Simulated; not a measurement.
# SiC/NbB2: a contact from a semiconductor to a metal, part 3 of 5

Aim: where the metal's Fermi level sits in the semiconductor's gap in SiC/NbB2, and what the stack passes. The semiconductor is SiC zinc blende(111), undoped, with its far face capped by hydrogen, and the metal is NbB2 AlB2(0001), with SiC wurtzite(0001) between them (whole bilayers). After relaxation the nearest pair at the metal is B–Si at 2.87 Å, at a slant, too long for a bond. The common net has a side of 3.09 Å, which strains the semiconductor by -0.2 %, the layer between by +0.0 % and the metal by -0.6 %, against typed lattice constants near PBE's. The first steps treat the bulk crystals alone.

PBE DFT, plane waves, PAW files; PAW set soft_1 (the session's first sound run).

So far. Step 4 (Relaxing the interfaces): The largest force component on a free atom ends at 0.0084 eV/Å. At one or more of this run's solves the program warned of density in the dipole ramp over its bound, where dipole, forces and levels can be off.

**5. T(E) from the semiconductor into the metal, atomic planes in the barrier 8, gap between the electrodes 12.47 Å**

This step: PBE DFT, plane waves, PAW files; ballistic transmission by layer matching between semi-infinite leads; PAW set soft_1.

System of this step: SiC/NbB2. The cell holds 41 atoms: 11 C, 11 Si, 12 B, 6 Nb and 1 H. Its edges and angles: a = 3.090 Å, b = 3.090 Å, c = 61.800 Å, α = 90.0°, β = 90.0°, γ = 120.0°. Regions: left electrode, 14 atoms (7 C and 7 Si); barrier, 8 atoms (4 C and 4 Si); right electrode, 18 atoms (12 B and 6 Nb). Vacuum lies along c.

The semiconductor is one lead and the metal the other. The lead's open channels mark its band edges against the Fermi level.

The input, input.yaml:

```yaml
crystal:
  lattice:
    - [3.09, 0.0, 0.0]
    - [-1.545, 2.6760184977, 0.0]
    - [0.0, 0.0, 61.799749681]
  atoms:
    - { symbol: C, position: [0.66666667, 0.33333333, 0.1310684921] }
    - { symbol: Si, position: [0.0, 0.0, 0.1413136169] }
    - { symbol: C, position: [0.0, 0.0, 0.1720012601] }
    - { symbol: Si, position: [0.33333333, 0.66666667, 0.182246385] }
    - { symbol: C, position: [0.33333333, 0.66666667, 0.2129340282] }
    - { symbol: Si, position: [0.66666667, 0.33333333, 0.2231791531] }
    - { symbol: C, position: [0.66666667, 0.33333333, 0.2538667963] }
    - { symbol: Si, position: [0.0, 0.0, 0.2641119211] }
    - { symbol: C, position: [0.0, 0.0, 0.2947995644] }
    - { symbol: Si, position: [0.33333333, 0.66666667, 0.3050446892] }
    - { symbol: C, position: [0.33333333, 0.66666667, 0.3357323324] }
    - { symbol: Si, position: [0.66666667, 0.33333333, 0.3459774573] }
    - { symbol: C, position: [0.66666667, 0.33333333, 0.376653907] }
    - { symbol: Si, position: [0.0, 0.0, 0.3869041726] }
    - { symbol: C, position: [0.0, 0.0, 0.4175847663] }
    - { symbol: Si, position: [0.33333333, 0.66666667, 0.42790374] }
    - { symbol: C, position: [0.33333333, 0.66666667, 0.458676776] }
    - { symbol: Si, position: [0.0, 0.0, 0.4689862103] }
    - { symbol: C, position: [0.0, 0.0, 0.4997697554] }
    - { symbol: Si, position: [0.33333333, 0.66666667, 0.5100950017] }
    - { symbol: C, position: [0.33333333, 0.66666667, 0.5410363868] }
    - { symbol: Si, position: [0.0, 0.0, 0.5517619139] }
    - { symbol: B, position: [0.33333333, 0.66666667, 0.5891903362] }
    - { symbol: B, position: [0.66666667, 0.33333333, 0.5881140196] }
    - { symbol: Nb, position: [0.0, 0.0, 0.6164726177] }
    - { symbol: B, position: [0.33333333, 0.66666667, 0.6429473522] }
    - { symbol: B, position: [0.66666667, 0.33333333, 0.6429473522] }
    - { symbol: Nb, position: [0.0, 0.0, 0.6700344168] }
    - { symbol: B, position: [0.33333333, 0.66666667, 0.6971214813] }
    - { symbol: B, position: [0.66666667, 0.33333333, 0.6971214813] }
    - { symbol: Nb, position: [0.0, 0.0, 0.7242085458] }
    - { symbol: B, position: [0.33333333, 0.66666667, 0.7512956103] }
    - { symbol: B, position: [0.66666667, 0.33333333, 0.7512956103] }
    - { symbol: Nb, position: [0.0, 0.0, 0.7783826748] }
    - { symbol: B, position: [0.33333333, 0.66666667, 0.8054697393] }
    - { symbol: B, position: [0.66666667, 0.33333333, 0.8054697393] }
    - { symbol: Nb, position: [0.0, 0.0, 0.8325568038] }
    - { symbol: B, position: [0.33333333, 0.66666667, 0.8596438683] }
    - { symbol: B, position: [0.66666667, 0.33333333, 0.8596438683] }
    - { symbol: Nb, position: [0.0, 0.0, 0.8867309328] }
    - { symbol: H, position: [0.66666667, 0.33333333, 0.1132690672] }
kpoints:
  mp_grid: { grid: [12, 12, 1] }
scf:
  occupations: { method: fermi_dirac, width: 0.1 }
  max_iter: 150
hamiltonian:
  xc: pbe
  pseudopotentials: { kind: paw, paw: { folder: soft_1 } }
efield:
  axis: 3
  dipole_correction: true
output:
  transmission:
    kmesh: [18, 18]
    e_range: [-2.5, 2.5]
    de: 0.05
    leads: [[5, 7], [31, 34]]
  dos: { projected: true, e_range: [-6, 5], de: 0.05 }
  write_potential: true
  write_density: true
  volumetric_format: npy
  elf: true
```

Started as:

```bash
$ dft run input.yaml --threads 4 --pin off --max-ram 10240MiB --backend cpu --events-out ev --progress --plain --runs-dir out
```

Numbers of over 12 decimals in the logs are rounded to 6 here.

What it wrote:

```text
[...]
Crystal: 41 atoms, lattice volume = 511.016 Å³
Basis set: ecut = 420 eV, 9975 PW (Γ)
Bands: 143, of which v1, the nominal top of the filled ones, is band 102 counted from 1 (101 counted from 0)
Symmetry: 6 space group operations
[...]
k-points: 19 of 144 (time reversal used)
[...]
SCF iter   1: F=—  HF=-39011.489056 eV  |F-HF|=—  |Δ(HF+E_count)|=         —  Δρ=1.32e-1  dr2=3.53e2  ethr=3.10e-3  p=0.005 e·Å  D=1.61e-3 V/Å  ΔV_dip=-0.10 eV  dr2_dipole=7.92e1  V_vac-E_F(+/−)=7.20/7.35 eV  ⟨swp⟩=8.4  Hψ=15274  notcnv=0  defer=149
[...]
SCF iter  28: F=-38968.922401 eV  HF=-38968.922401 eV  |F-HF|=8.97e-8  |Δ(HF+E_count)|=   4.50e-8  Δρ=1.39e-6  dr2=8.08e-8  ethr=4.93e-11  p=-0.078 e·Å  D=-2.75e-2 V/Å  ΔV_dip=1.70 eV  dr2_dipole=1.65e-8  V_vac-E_F(+/−)=4.58/2.91 eV  ⟨swp⟩=24.8  Hψ=17193  notcnv=0
[...]
SCF 1 converged in 28 iterations: F = -38968.922401 eV  dr2 = 8.08e-8
[...]
transmission: 165 of 1628 steps passed
transmission: 329 of 1628 steps passed
[...]
transmission: 1628 of 1628 steps passed
WARN: The output density's exchange-correlation potential varies sharply where the density is thin. Do not read a vacuum level from v_tot or v_xc, or from such a field of the output density. On a cell that repeats whose density bears no net charge and no dipole along the vacuum's axis use v_es (v_loc + v_h of the components); under efield.dipole_correction with no amplitude use v_es + v_field, which holds any externa [...]
SCF converged after 28 iterations
Free energy (F): -38968.922401 eV
[...]
Internal energy: -38968.686387 eV  (E = F + TS)
E sigma→0 (E₀):  -38968.804394 eV
Entropy (-TS):   -0.236014 eV (-5.756 meV/atom)
Fermi energy:    9.936820 eV
Dipole field:    D = -0.027358 V/Å  (p = -0.077260 e·Å, saw-weighted, corrected)
Work function:   Φ+ = 4.5744 eV (in doubt: plateau slope 2.3e-1 eV/Å)   Φ− = 2.9183 eV
[...]
--- Band table (eV; the first three rows and the last of 19) ---
  k-point 0: bands = [... 98 lower, 8.7888, 9.2095, 9.3490, 9.3490, 9.3655, 9.3655, 9.5559, 9.9025, ... 37 higher]
  k-point 1: bands = [... 98 lower, 9.0321, 9.0962, 9.2329, 9.4318, 9.7609, 9.7638, 9.7834, 10.0598, ... 37 higher]
  k-point 2: bands = [... 98 lower, 8.9742, 9.4124, 9.4333, 9.7415, 9.8899, 10.0377, 10.0983, 10.1885, ... 37 higher]
  k-point 18: bands = [... 98 lower, 9.2762, 9.2763, 10.2916, 10.2968, 10.3243, 11.0528, 11.1515, 11.2036, ... 37 higher]
--- Transmission ---
  basis      : 73 plane waves across, 44 finite elements along
  points     : 37, standing for a mesh of 18 x 18
  energies   : 101 from -2.500000 to 2.500000 eV about the Fermi level, 0.050000 eV apart; the leads are filled to 0.000000 eV, and channels, transmission and decay are at 0.000000 eV
  crystal 0  : C1Si1, at the sites [5, 7], period 2.5296 Å, over 21.50 Å; its Hamiltonian steps by up to 14.3 meV
    offset         : up to 0.0000 Å between an atom of the period and one for which it stands
    channels       : 0.000000e0 a spin
    conductance    : none, the energies end too early or step too widely for 300 K: set another output.transmission.e_range or a lower de, or, where they end at an eighth of basis.ecutwfc, a higher one
    slowest decay  : 0.0762 /Å at (0.5000, 0.0000)
  crystal 1  : Nb1B2, at the sites [31, 34], period 3.3479 Å, over 16.74 Å; its Hamiltonian steps by up to 17.6 meV
[...]
channels       : 1.330247e0 a spin
[...]
slowest decay  : 0.0452 /Å at (0.3333, 0.3333)
  junction   : crystal 0 to crystal 1, 19.48 to 44.49 Å
    transmission   : 0.000000e0 a spin
[...]
```

Elapsed: 7.9 min, on 4 threads of Arm Neoverse N1, shared host; peak memory 2.7 GiB.

In the SCF lines HF is the Harris–Foulkes energy and dr2 the Hartree energy of the density residual, in eV; the loop may stop once dr2 is under the threshold and the program's other checks hold. Hψ counts applications of the Hamiltonian.

This step gave:

```
free energy                                         : -38968.9224 eV
Fermi energy                                        : 9.937 eV
level to which the leads are filled                 : 0 eV from the Fermi level
transmission at the Fermi level (a spin, zone mean) : 0
channels of the lower lead                          : 0
channels of the upper lead                          : 1.330
potential step in the lower lead                    : 14.3 meV
potential step in the upper lead                    : 17.6 meV
```

One spin. The transmission, zone mean by energy, zero at the Fermi level:

energy (eV), transmission, zone mean and a bar:
```
    -2.50      0.109 ####################
    -2.35      0.133 ########################
    -2.25      0.082 ###############
    -2.10      0.059 ###########
    -1.95      0.067 ############
    -1.80      0.058 ##########
    -1.70      0.049 #########
    -1.55      0.028 #####
    -1.40      0.008 #
    -1.30      0.000 
    -1.15      0.000 
    -1.00      0.000 
    -0.90      0.000 
    -0.75      0.000 
    -0.60      0.000 
    -0.45      0.000 
    -0.35      0.000 
    -0.20      0.000 
    -0.05      0.000 
     0.00      0.000 
     0.05      0.000 
     0.20      0.000 
     0.35      0.000 
     0.45      0.000 
     0.60      0.001 
     0.75      0.001 
     0.90      0.001 
     1.00      0.002 
     1.15      0.003 #
     1.30      0.009 ##
     1.40      0.013 ##
     1.55      0.018 ###
     1.70      0.027 #####
     1.80      0.047 ########
     1.95      0.051 #########
     2.00      0.068 ############
     2.10      0.080 ##############
     2.25      0.134 ########################
     2.35      0.157 ############################
     2.50      0.167 ##############################
```

One spin. Table of open channels, zone mean by energy, zero at the Fermi level:

```
energy (eV)  lower lead  upper lead
     -2.400        1.13       0.528
     -2.200       0.861       0.343
     -2.000       0.620       0.231
     -1.800       0.435       0.225
     -1.600       0.287        0.25
     -1.400       0.120       0.509
     -1.200           0       0.602
     -1.000           0       0.756
     -0.800           0       0.830
     -0.600           0        1.03
     -0.400           0        1.02
     -0.200           0        1.24
      0.000           0        1.33
      0.200     0.00926        1.55
      0.400      0.0648        1.72
      0.600       0.120        1.81
      0.800       0.139        2.00
      1.000       0.176        2.00
      1.200       0.306        1.92
      1.400       0.343        1.83
      1.600       0.361        1.74
      1.800       0.472        1.69
      2.000       0.528        1.56
      2.200       0.602        1.71
      2.400       0.639        1.94
```

Projected DOS an atom over height of the atomic layer and energy from the Fermi level. Layers: H C Si C Si C Si C Si C Si C Si C Si C Si C Si C Si C Si B2 Nb B2 Nb B2 Nb B2 Nb B2 Nb B2 Nb; projections on atoms miss part of the total, and the computed bands can run out at the top of the range; a column is the mean of 3 neighbouring layers, the last of those left over.

Values in states/eV, 22 rows by 12 columns, each cell a mean:
```
0.26 0.26 0.33 0.27 0.33 0.27 0.32 0.29 0.44 0.37 0.39 0.26
0.26 0.27 0.34 0.29 0.33 0.28 0.39 0.30 0.40 0.29 0.41 0.38
0.25 0.30 0.35 0.28 0.29 0.26 0.31 0.23 0.43 0.31 0.53 0.76
0.19 0.20 0.26 0.24 0.30 0.25 0.29 0.30 0.80 0.42 0.56 0.62
0.17 0.15 0.16 0.14 0.17 0.23 0.27 0.19 1.06 0.68 1.18 0.76
0.09 0.13 0.16 0.13 0.16 0.16 0.15 0.16 1.01 0.64 0.91 0.47
0.03 0.08 0.08 0.08 0.10 0.09 0.08 0.23 0.81 0.44 0.80 0.79
0.02 0.06 0.08 0.07 0.08 0.04 0.02 0.13 0.67 0.49 0.83 0.98
0.01 0.03 0.04 0.03 0.04 0.02 0.01 0.14 0.64 0.47 0.70 0.74
0.00 0.01 0.02 0.02 0.01 0.01 0.03 0.24 0.57 0.38 0.59 0.82
0.00 0.00 0.00 0.00 0.00 0.01 0.03 0.24 0.46 0.30 0.48 0.95
0.00 0.00 0.00 0.00 0.00 0.00 0.01 0.06 0.25 0.21 0.31 0.91
0.05 0.04 0.02 0.04 0.02 0.06 0.06 0.12 0.21 0.10 0.20 0.49
0.17 0.24 0.17 0.28 0.16 0.24 0.21 0.51 0.34 0.09 0.15 0.16
0.24 0.46 0.33 0.47 0.30 0.41 0.26 0.34 0.28 0.12 0.24 0.36
0.33 0.65 0.43 0.61 0.45 0.61 0.37 0.41 0.38 0.19 0.35 0.50
0.32 0.61 0.42 0.60 0.44 0.71 0.53 0.41 0.43 0.31 0.49 0.44
0.35 0.63 0.47 0.58 0.44 0.63 0.55 0.47 0.71 0.54 0.70 0.46
0.31 0.65 0.53 0.63 0.51 0.54 0.43 0.44 0.77 0.65 0.76 0.48
0.32 0.52 0.39 0.48 0.40 0.48 0.35 0.40 0.73 0.76 0.79 0.45
0.33 0.39 0.34 0.42 0.37 0.41 0.33 0.36 0.45 0.47 0.51 0.32
0.37 0.32 0.32 0.37 0.32 0.34 0.31 0.29 0.42 0.40 0.44 0.31
```
Columns: height of the atomic layer (Å) from 7.94 to 54.0 (not evenly spaced); rows upwards: energy from the Fermi level (eV) from -6 to 5.

Valence density in the ca plane at fractional y = 0.333, with atoms of C and Si and B and H within 0.2 Å of it. It is the smooth field of the valence electrons, not physical close to the nuclei.

Ten even steps from '0' (0.0 e/Å³) to '9' (1.0 e/Å³), each cell a mean:
```
10012221001122111135543223345643232335653223
00000000000000001246653212356664212246664221
00000000000000001254453212355464211256464211
00000100000000001246653212356664222246664222
10012321001222111135543233345543233335553333
31135653112565311123433466334433476434443466
32236863223686321123333698433433598533433599
21124642112454311123433465334433466434443466
```
Columns run along c (16.0 Å, from fractional 0.47 to 0.73 of the cell), rows up along a (3.1 Å). Atoms in or near the plane, at fractional coordinates: B at (0.59, 0.67), B at (0.64, 0.67), B at (0.70, 0.67).

ELF in the ca plane at fractional y = 0.333, with atoms of C and Si and B and H within 0.2 Å of it. It is the smooth field of the valence electrons, not physical close to the nuclei.

Ten even steps from '0' (0.01) to '9' (0.92), each cell a mean:
```
31124553112454323577774222367765222357775322
10001111000011113652355323563256423564246432
00000000000000014630045434661036534561026533
10001111000111113664465323564356423565356422
31135653123455423578874212367764211257775211
53368985335898643456752232246653233236653233
63479996346999753345642343235542244235553244
53357985335798643467762232246653233246763233
```
Columns run along c (16.0 Å, from fractional 0.47 to 0.73 of the cell), rows up along a (3.1 Å). Atoms in or near the plane, at fractional coordinates: B at (0.59, 0.67), B at (0.64, 0.67), B at (0.70, 0.67).

Electrostatic potential energy in the ca plane at fractional y = 0.333, with atoms of C and Si and B and H within 0.2 Å of it. With pseudopotentials it is smooth inside the atoms' cores, unlike the true potential.

Ten even steps from '0' (-31 eV) to '9' (12 eV), each cell a mean:
```
89999989999998999987789888887678878887678887
99999999999999999941158999861038999872027999
99999999999999999820038999840017999960006999
99999999999999999951269999862148999873137899
89999988999998899987788878887788877887778877
78998777899877789999888655788888655788888755
78998767899876789998888544688887634688888643
78998878899887789999888656788888755788888755
```
Columns run along c (16.0 Å, from fractional 0.47 to 0.73 of the cell; values clipped at the 3rd and 97th percentile), rows up along a (3.1 Å). Atoms in or near the plane, at fractional coordinates: B at (0.59, 0.67), B at (0.64, 0.67), B at (0.70, 0.67).

The semiconductor's channels close between -1.30 and +0.10 eV. In the worse lead the potential repeats within 18 meV, which the program lets pass. At one or more of this run's solves the program warned of density in the dipole ramp over its bound, where dipole, forces and levels can be off.

[end of part 3 of 5]

[Logs are printed without paths, hosts, clocks, repeated set-up lines and the standing remarks that a program may print on its own settings, such as how far it seeks lower states.]

[Hosts, paths, dates, database ids (printed as entryN), source tags and the programs' standing remarks are cut or masked in the printed files.]
